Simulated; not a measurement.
```json
{"subject": "Simulated STM of Ni(110) with every second atom of each close-packed row removed", "lattice_ang": [[3.52, 0.0, 0.0], [0.0, 4.978, 0.0], [0.0, 0.0, 21.978]], "atoms": [["Ni", 0.0, 0.0, 0.3867], ["Ni", 0.0, 0.5, 0.3867], ["Ni", 0.5, 0.25, 0.4434], ["Ni", 0.5, 0.75, 0.4434], ["Ni", 0.0, 0.0, 0.4986], ["Ni", 0.0, 0.5, 0.5009], ["Ni", 0.5, 0.2522, 0.556], ["Ni", 0.5, 0.7478, 0.556], ["Ni", 0.0, 0.0, 0.6053]], "method": "plane-wave DFT, PBE, built-in PAW; Tersoff-Hamann images (and 1 further level or step)", "program": "unnamed code", "settings_of_one_run": "cutoff 420 eV, 18×12×1 k-mesh, Fermi-Dirac occupations, smearing width 0.05 eV, collinear spin, surface Ni(110) with every second atom of each close-packed row removed, biases (-0.05, -0.4, -1.2, 0.05, 0.4, 1.2) V, heights (3, 5) Å, starting moments 0.7 0.7 0.7 0.7 0.7 0.7 0.7 0.7 0.7 μB", "cost": "4 runs, 13 min in all on 4 threads of Arm Neoverse V1, shared host (the runs of this entry)", "notes": "The run is spin-polarised, with a total moment of 6.52 μB a cell (absolute 7.37). The program’s warnings: xc potential rough in thin density. Windows of 0.1 eV or less hold few states of the mesh, so their images are sensitive to sampling. The in-plane cell was held at the value typed in, not relaxed.", "results": {"work_function": "4.36 eV", "filled_states_sample_bias_minus_0p05_v_setpoint_the_mean_density_at_3_a": "corrugation 0.70 Å, highest over Ni", "filled_states_sample_bias_minus_0p05_v_setpoint_the_mean_density_at_5_a": "corrugation 0.30 Å, highest over Ni", "filled_states_sample_bias_minus_0p4_v_setpoint_the_mean_density_at_3_a": "corrugation 0.70 Å, highest over Ni", "filled_states_sample_bias_minus_0p4_v_setpoint_the_mean_density_at_5_a": "corrugation 0.27 Å, highest over Ni", "filled_states_sample_bias_minus_1p2_v_setpoint_the_mean_density_at_3_a": "corrugation 0.61 Å, highest over Ni", "filled_states_sample_bias_minus_1p2_v_setpoint_the_mean_density_at_5_a": "corrugation 0.25 Å, highest over Ni", "empty_states_sample_bias_plus_0p05_v_setpoint_the_mean_density_at_3_a": "corrugation 0.58 Å, highest over Ni", "empty_states_sample_bias_plus_0p05_v_setpoint_the_mean_density_at_5_a": "corrugation 0.24 Å, highest over Ni", "empty_states_sample_bias_plus_0p4_v_setpoint_the_mean_density_at_3_a": "corrugation 0.80 Å, highest over Ni", "empty_states_sample_bias_plus_0p4_v_setpoint_the_mean_density_at_5_a": "corrugation 0.31 Å, highest over Ni", "empty_states_sample_bias_plus_1p2_v_setpoint_the_mean_density_at_3_a": "corrugation 0.71 Å, highest over Ni", "empty_states_sample_bias_plus_1p2_v_setpoint_the_mean_density_at_5_a": "corrugation 0.33 Å, highest over Ni"}}
```

[Logs are printed without paths, hosts, clocks, repeated set-up lines and the standing remarks that a program may print on its own settings, such as how far it seeks lower states.]

[Hosts, paths, dates, database ids (printed as entryN), source tags and the programs' standing remarks are cut or masked in the printed files.]
